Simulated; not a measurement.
A series of runs on SiSe2 (1T monolayer).

The cell holds 3 atoms: 1 Si and 2 Se. Its edges and angles: a = 3.508 Å, b = 3.508 Å, c = 28.900 Å, α = 90.0°, β = 90.0°, γ = 120.0°. Vacuum lies along c.

```xyz
3
Lattice="3.5082 0.0000 0.0000 -1.7541 3.0382 0.0000 0.0000 0.0000 28.9000" Properties=species:S:1:pos:R:3
Si    0.0000    0.0000   14.4500
Se    0.0000    2.0255   15.8863
Se    1.7541    1.0127   13.0137
```

The structure was relaxed with PBE. The runs that relaxed it are not among those shown.

G0W0 on PBE, 6×6×1 mesh, PAW set soft_1 files, bands and screening cutoff raised together. Program: an electronic-structure code.

```tsv
run	1000 / bands	G0W0 gap (eV)
1115 bands, 135 eV	0.8969	1.594
295 bands, 54 eV	3.39	1.411
116 bands, 27 eV	8.621	1.304
```

Fit the values against 1000 / bands by a straight line and predict the withheld run, 615 bands, 90 eV (1000 / bands = 1.626). How good is the prediction?

Least squares: the means are x = 4.302 and y = 1.436 eV; Σ(x − x̄)(y − ȳ) = -1.085 and Σ(x − x̄)² = 31.08, so the slope is -0.03491.

G0W0: 1.586 −0.0349 x eV, with an r.m.s. residual of 0.041 eV. It predicts 1.530 eV; the run gave 1.526 eV, a miss of −0.004 eV, 1 % of the range of the series. The miss is well under the scatter of the fit, which is partly luck.

With all rows in place the slope between neighbours lies between -0.09246 and -0.02055, so the series is no line and its intercept is not to be trusted; the two rows nearest to it give 1.676 eV.

Limits: not at the basis limit; coarse mesh for a sheet; no spin-orbit coupling.

Measured cost of this study's runs, whether or not they are used above (G0W0, PBE, SiSe2, 3 atoms, k-mesh 6×6×1, cutoff 420 eV, contour deformation), all on 4 threads of Arm Neoverse V1, shared host:

| empty bands | screening cutoff | wall time |
| --- | --- | --- |
| 597 | 90 eV | 4.6 min |
| 277 | 54 eV | 61 s |
| 98 | 27 eV | 17 s |
| 1097 | 135 eV | 17 min |

[Paths, hosts, dates, memory and timing lines, banners, echoed tables and standing remarks are left out of the program output.]

[Logs are printed without paths, hosts, clocks, repeated set-up lines and the standing remarks that a program may print on its own settings, such as how far it seeks lower states.]

[Runs of the session that timed out or met a known fault of the program may be left out.]

[Cells called generated may have been cut or substituted from an entry of the Crystallography Open Database or the Materials Project.]

[Hosts, paths, dates, database ids (printed as entryN), source tags and the programs' standing remarks are cut or masked in the printed files.]
